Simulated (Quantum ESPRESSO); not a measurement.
# GaAs (6H polytype, cell built by hand): band edges, effective masses and transport, part 7 of 8

Wanted: the gap, valleys, effective masses and constant-relaxation-time transport of GaAs (6H polytype, cell built by hand).

Quantum ESPRESSO 7.5; DFT PBEsol, scalar-relativistic, plane waves, GBRV ultrasoft pseudopotentials.

So far. Step 4 (Ground state): At this level the gap is 0.45 eV on the k-mesh of the self-consistent run, which can miss the band edges. Step 6 (Bands along a path): The path shows a direct gap of 0.45 eV (valence top at Γ, conduction bottom at Γ). The relaxed cell has a = 3.995, c = 19.629 Å (conventional setting).

### 9. Curvature at the band edges

The curvature is taken from levels at small steps around each extremum, in 13 directions and at two step lengths.

File bands.in:

```
&CONTROL
  verbosity = 'high'
  calculation = 'bands'
  prefix      = 'x'
  outdir      = './tmp'
  pseudo_dir  = './pseudo'
/
&SYSTEM
  nbnd = 90
  ibrav       = 0
  nat         = 12
  ntyp        = 2
  ecutwfc     = 45.0
  ecutrho     = 270.0
  occupations = 'fixed'
/
&ELECTRONS
  diago_full_acc = .true.
  diago_thr_init = 1.0d-9
  conv_thr         = 1.0d-12
  mixing_beta      = 0.7
  electron_maxstep = 100
/
ATOMIC_SPECIES
 Ga     69.7230  Ga.upf
 As     74.9216  As.upf
CELL_PARAMETERS angstrom
     3.994593580    0.000000000    0.000000000
    -1.997296790    3.459419518    0.000000000
     0.000000000    0.000000000   19.629020563
ATOMIC_POSITIONS crystal
 Ga     0.000000000   0.000000000  -0.000131942
 Ga     0.333333333   0.666666667   0.167017464
 Ga     0.666666667   0.333333333   0.333277305
 Ga     0.000000000   0.000000000   0.499868058
 Ga     0.666666667   0.333333333   0.667017464
 Ga     0.333333333   0.666666667   0.833277305
 As     0.000000000   0.000000000   0.125270708
 As     0.333333333   0.666666667   0.291640987
 As     0.666666667   0.333333333   0.457925479
 As     0.000000000   0.000000000   0.625270708
 As     0.666666667   0.333333333   0.791640987
 As     0.333333333   0.666666667   0.957925479
K_POINTS crystal
 159
   0.000000000  0.000000000  0.000000000 1
   0.005086075 -0.002543037  0.000000000 1
   0.000000000  0.004404670  0.000000000 1
   0.000000000  0.000000000  0.024992445 1
   0.003596398  0.001316373  0.000000000 1
   0.003596398 -0.004912771  0.000000000 1
   0.003596398 -0.001798199  0.017672327 1
   0.003596398 -0.001798199 -0.017672327 1
      [... 151 more points cut here ...]
```

Run with:

```console
> OMP_NUM_THREADS=1 mpirun -n 4 pw.x -nk 4 -in bands.in > bands.out
```

What it wrote:

```text
[banner, memory and clock lines left out]
Program PWSCF v.7.5

     Atomic positions and unit cell read from directory:
     ./tmp/x.save/

     Message from routine setup:
     using ibrav=0 with symmetry is DISCOURAGED, use correct ibrav instead

     G-vector sticks info

     bravais-lattice index     =            0
     lattice parameter (alat)  =       7.5487  a.u.
     unit-cell volume          =    1830.5056 (a.u.)^3
     number of atoms/cell      =           12
     number of atomic types    =            2
     number of electrons       =       144.00
     number of Kohn-Sham states=           90
     kinetic-energy cutoff     =      45.0000  Ry
     charge density cutoff     =     270.0000  Ry
     Exchange-correlation= SLA  PW   PSX  PSC
                           (   1   4  10   8   0   0   0)

     celldm(1)=   7.548688  celldm(2)=   0.000000  celldm(3)=   0.000000
     celldm(4)=   0.000000  celldm(5)=   0.000000  celldm(6)=   0.000000

     crystal axes: (cart. coord. in units of alat)
               a(1) = (   1.000000   0.000000   0.000000 )
               a(2) = (  -0.500000   0.866025   0.000000 )
               a(3) = (   0.000000   0.000000   4.913897 )

     reciprocal axes: (cart. coord. in units 2 pi/alat)
               b(1) = (  1.000000  0.577350 -0.000000 )
               b(2) = (  0.000000  1.154701  0.000000 )
               b(3) = (  0.000000 -0.000000  0.203504 )

     PseudoPot. # 1 for Ga read from file:
     ./pseudo/Ga.upf
     Pseudo is Ultrasoft + core correction, Zval = 19.0
     Using radial grid of  871 points,  6 beta functions with:
                l(1) =   0
                l(2) =   0
                l(3) =   1
                l(4) =   1
                l(5) =   2
                l(6) =   2
     Q(r) pseudized with  8 coefficients,  rinner =    1.250   1.250   1.250
                                                       1.250   1.250

     PseudoPot. # 2 for As read from file:
     ./pseudo/As.upf
     Pseudo is Ultrasoft + core correction, Zval =  5.0
     Using radial grid of  875 points,  6 beta functions with:
                l(1) =   0
                l(2) =   0
                l(3) =   1
                l(4) =   1
                l(5) =   2
                l(6) =   2
     Q(r) pseudized with  8 coefficients,  rinner =    1.300   1.300   1.300
                                                       1.300   1.300

     atomic species   valence    mass     pseudopotential
     Ga               19.00    69.72300     Ga( 1.00)
     As                5.00    74.92160     As( 1.00)

     12 Sym. Ops. (no inversion) found ( 6 have fractional translation)

   Cartesian axes

     site n.     atom                  positions (alat units)
         1        Ga     tau(   1) = (   0.0000000   0.0000000  -0.0006483  )
         2        Ga     tau(   2) = (  -0.0000000   0.5773503   0.8207066  )
         3        Ga     tau(   3) = (   0.5000000   0.2886751   1.6376903  )
         4        Ga     tau(   4) = (   0.0000000   0.0000000   2.4563000  )
         5        Ga     tau(   5) = (   0.5000000   0.2886751   3.2776550  )
         6        Ga     tau(   6) = (  -0.0000000   0.5773503   4.0946387  )
         7        As     tau(   7) = (   0.0000000   0.0000000   0.6155673  )
         8        As     tau(   8) = (  -0.0000000   0.5773503   1.4330937  )
         9        As     tau(   9) = (   0.5000000   0.2886751   2.2501985  )
        10        As     tau(  10) = (   0.0000000   0.0000000   3.0725157  )
        11        As     tau(  11) = (   0.5000000   0.2886751   3.8900421  )
        12        As     tau(  12) = (  -0.0000000   0.5773503   4.7071469  )

   Crystallographic axes

     site n.     atom                  positions (cryst. coord.)
         1        Ga     tau(   1) = (  0.0000000  0.0000000 -0.0001319  )
         2        Ga     tau(   2) = (  0.3333333  0.6666667  0.1670175  )
         3        Ga     tau(   3) = (  0.6666667  0.3333333  0.3332773  )
         4        Ga     tau(   4) = (  0.0000000  0.0000000  0.4998681  )
         5        Ga     tau(   5) = (  0.6666667  0.3333333  0.6670175  )
         6        Ga     tau(   6) = (  0.3333333  0.6666667  0.8332773  )
         7        As     tau(   7) = (  0.0000000  0.0000000  0.1252707  )
         8        As     tau(   8) = (  0.3333333  0.6666667  0.2916410  )
         9        As     tau(   9) = (  0.6666667  0.3333333  0.4579255  )
        10        As     tau(  10) = (  0.0000000  0.0000000  0.6252707  )
        11        As     tau(  11) = (  0.6666667  0.3333333  0.7916410  )
        12        As     tau(  12) = (  0.3333333  0.6666667  0.9579255  )

     number of k points=   159
                       cart. coord. in units 2pi/alat
        k(    1) = (   0.0000000   0.0000000   0.0000000), wk =   0.0125786
        k(    2) = (   0.0050861   0.0000000   0.0000000), wk =   0.0125786
        k(    3) = (   0.0000000   0.0050861   0.0000000), wk =   0.0125786
        k(    4) = (   0.0000000   0.0000000   0.0050861), wk =   0.0125786
        k(    5) = (   0.0035964   0.0035964   0.0000000), wk =   0.0125786
        k(    6) = (   0.0035964  -0.0035964   0.0000000), wk =   0.0125786
        [...]

                       cryst. coord.
        k(    1) = (   0.0000000   0.0000000   0.0000000), wk =   0.0125786
        k(    2) = (   0.0050861  -0.0025430   0.0000000), wk =   0.0125786
        k(    3) = (   0.0000000   0.0044047   0.0000000), wk =   0.0125786
        k(    4) = (   0.0000000   0.0000000   0.0249924), wk =   0.0125786
        k(    5) = (   0.0035964   0.0013164   0.0000000), wk =   0.0125786
        k(    6) = (   0.0035964  -0.0049128   0.0000000), wk =   0.0125786
        [...]

     Dense  grid:   137247 G-vectors     FFT dimensions: (  40,  40, 200)

     Smooth grid:    74481 G-vectors     FFT dimensions: (  36,  36, 160)

     Dynamical RAM for                 wfc:      12.81 MB

     Dynamical RAM for     wfc (w. buffer):      12.81 MB

     Dynamical RAM for           str. fact:       4.19 MB

     Dynamical RAM for           local pot:       0.00 MB

     Dynamical RAM for          nlocal pot:      30.75 MB

     Dynamical RAM for                qrad:       2.64 MB

     Dynamical RAM for          rho,v,vnew:      13.61 MB

     Dynamical RAM for           G-vectors:       8.42 MB

     Dynamical RAM for          h,s,v(r/c):       1.48 MB

     Dynamical RAM for          <psi|beta>:       0.30 MB

     Dynamical RAM for                 psi:      25.63 MB

     Dynamical RAM for                hpsi:      25.63 MB

     Dynamical RAM for                spsi:      25.63 MB

     Dynamical RAM for      wfcinit/wfcrot:      25.81 MB

     Dynamical RAM for           addusdens:     102.09 MB

     The potential is recalculated from file :
     ./tmp/x.save/charge-density

     Starting wfcs are   96 randomized atomic wfcs

     Band Structure Calculation
     Davidson diagonalization with overlap

     Computing kpt #:     1  of    40 on this pool

     Computing kpt #:     2  of    40 on this pool

     Computing kpt #:     3  of    40 on this pool
     c_bands:  1 eigenvalues not converged

     Computing kpt #:     4  of    40 on this pool

     Computing kpt #:     5  of    40 on this pool

     Computing kpt #:     6  of    40 on this pool

     Computing kpt #:     7  of    40 on this pool

     Computing kpt #:     8  of    40 on this pool

     Computing kpt #:     9  of    40 on this pool

     Computing kpt #:    10  of    40 on this pool
     c_bands:  1 eigenvalues not converged

     Computing kpt #:    11  of    40 on this pool

     Computing kpt #:    12  of    40 on this pool

     Computing kpt #:    13  of    40 on this pool

     Computing kpt #:    14  of    40 on this pool

     Computing kpt #:    15  of    40 on this pool

     Computing kpt #:    16  of    40 on this pool

[...]
c_bands:  1 eigenvalues not converged

[...]
c_bands:  1 eigenvalues not converged

[...]
c_bands:  1 eigenvalues not converged

[...]
Computing kpt #:    33  of    40 on this pool

     Computing kpt #:    34  of    40 on this pool

     Computing kpt #:    35  of    40 on this pool

     Computing kpt #:    36  of    40 on this pool

     Computing kpt #:    37  of    40 on this pool

     Computing kpt #:    38  of    40 on this pool

     Computing kpt #:    39  of    40 on this pool

     Computing kpt #:    40  of    40 on this pool

     ethr =  1.00E-09,  avg # of iterations = 65.8

     End of band structure calculation

          k = 0.0000 0.0000 0.0000 (  9151 PWs)   bands (ev):

   -86.9869 -86.9868 -86.9861 -86.9861 -86.9860 -86.9860 -86.9788 -86.9788
   -86.9786 -86.9786 -86.9785 -86.9784 -86.9769 -86.9769 -86.9751 -86.9751
   -86.9750 -86.9750  -7.6758  -7.6613  -7.6526  -7.6191  -7.6122  -7.5938
    -7.5938  -7.5922  -7.5922  -7.5922  -7.5819  -7.5819  -7.5787  -7.5787
    -7.5750  -7.5750  -7.5735  -7.5735  -7.5177  -7.5177  -7.5177  -7.5177
    -7.5117  -7.5117  -7.5108  -7.5108  -7.5051  -7.5051  -7.5042  -7.5042
    -5.6098  -5.2983  -5.2780  -4.4605  -4.4539  -3.8360   0.4666   1.7144
     1.7407   4.3761   4.3981   5.9924   5.9924   6.2096   6.2096   6.2348
     6.2348   6.7665   6.7665   6.8195   6.8195   7.1169   7.1798   7.1798
     7.6257   8.0020   8.1862   8.3669   8.7121   8.9221  10.7841  10.7841
    10.9079  11.1631  11.1631  11.4070  11.4070  11.6525  11.6525  11.7097
    11.7397  12.0045

          k = 0.0051 0.0000 0.0000 (  9151 PWs)   bands (ev):

   -86.9869 -86.9868 -86.9861 -86.9861 -86.9860 -86.9860 -86.9788 -86.9788
   -86.9786 -86.9786 -86.9785 -86.9784 -86.9769 -86.9769 -86.9751 -86.9751
   -86.9750 -86.9750  -7.6758  -7.6613  -7.6527  -7.6191  -7.6122  -7.5938
    -7.5938  -7.5922  -7.5921  -7.5921  -7.5819  -7.5819  -7.5786  -7.5786
    -7.5750  -7.5750  -7.5734  -7.5734  -7.5177  -7.5177  -7.5177  -7.5177
[...]
11.7412  12.0039

          k = 0.0000 0.0051 0.0000 (  9151 PWs)   bands (ev):

[...]
11.7412  12.0039

          k = 0.0000 0.0000 0.0051 (  9151 PWs)   bands (ev):

[...]
11.7827  12.0046

     [... levels at further points cut ...]
          k = 0.0110-0.0110-0.0110 (  9170 PWs)   bands (ev):

[...]
-7.5937  -7.5923  -7.5921  -7.5920  -7.5819  -7.5818  -7.5787  -7.5786
    -7.5749  -7.5749  -7.5734  -7.5734  -7.5178  -7.5178  -7.5177  -7.5177
    -7.5117  -7.5116  -7.5109  -7.5108  -7.5051  -7.5050  -7.5042  -7.5042
    -5.6069  -5.3207  -5.2503  -4.5065  -4.4047  -3.8370   0.4719   1.6097
     1.8496   4.2243   4.5444   5.9684   5.9884   6.1725   6.1916   6.2273
     6.2456   6.7324   6.7473   6.8187   6.8323   7.0418   7.1409   7.1760
     7.7283   8.0263   8.2060   8.3933   8.7291   8.9374  10.7814  10.7902
    10.9130  11.1368  11.1619  11.3735  11.4166  11.6370  11.6476  11.6608
    11.8637  12.0015

     XML data file, pseudopotentials, collected wavefunctions
```

Elapsed: 17 min, on 4 MPI ranks of Arm Neoverse V1, shared host; peak memory 0.22 GiB; 69 min of CPU time.

This step gave:

- gap: 0.4459 eV
- least direct gap at the extrema: 0.4459 eV

Principal masses from central differences at 0.008 and 0.03 1/Å; none where several bands meet, where no mass tensor could be fitted or where the gap at the point is too small for a parabola; 0.04 and 0.08 1/Å away from Γ, extrapolated to zero step, since the plane-wave count jumps with k. Band extrema:

```
      band          point  k1    k2      k3  valleys in the zone  degeneracy  E - E_VBM (eV)  direct gap there (eV)  m1 (m_e)  m2 (m_e)  m3 (m_e)  DOS mass of one valley (m_e)  conductivity mass (m_e)  non-parabolicity (1/eV)
conduction              Γ   0     0       0                    1           1          0.4459                 0.4459    0.0274    0.0274    0.0282                        0.0276                   0.0276                      2.1
conduction  (0,-0.5,0.36)   0  -0.5  0.3638                    6           1           1.045                  2.301     0.154     0.191      10.6                         0.679                    0.254                        -
   valence              Γ   0     0       0                    1           2               0                 0.4459         -         -         -                             -                        -                        -
```

Cartesian directions of the cell; blank where a level close by bends the branch within the step. Directional masses, by row:

```
      band          point  branch from the edge  offset from the edge (eV)  m along 100 (m_e)  m along 010 (m_e)  m along 001 (m_e)  m along 110 (m_e)  m along 101 (m_e)  m along 011 (m_e)  m along 111 (m_e)
conduction              Γ                     1                          0             0.0274             0.0274             0.0282             0.0274             0.0278             0.0278             0.0276
conduction  (0,-0.5,0.36)                     1                          0              0.152               7.15              0.188              0.299              0.171              0.372               0.26
conduction  (0,-0.5,0.36)                     2                     0.1047              0.157              0.418                  -              0.227              0.408               2.51              0.394
   valence              Γ                     1                          0                  -                  -              0.805                  -                  -                  -                  -
   valence              Γ                     2                          0             0.0267             0.0267              0.805             0.0267             0.0548             0.0548              0.041
   valence              Γ                     3                     0.0629              0.521              0.521             0.0259              0.521             0.0468             0.0468             0.0658
```

The refined gap is 0.446 eV, within a few meV of the value on the ground-state mesh.

(Continued in part 8 of 8.)

[Launcher and loader lines and one remark on files are left out of these logs.]

[Logs are printed without paths, hosts, clocks, repeated set-up lines and the standing remarks that a program may print on its own settings, such as how far it seeks lower states.]

[Hosts, paths, dates, database ids (printed as entryN), source tags and the programs' standing remarks are cut or masked in the printed files.]
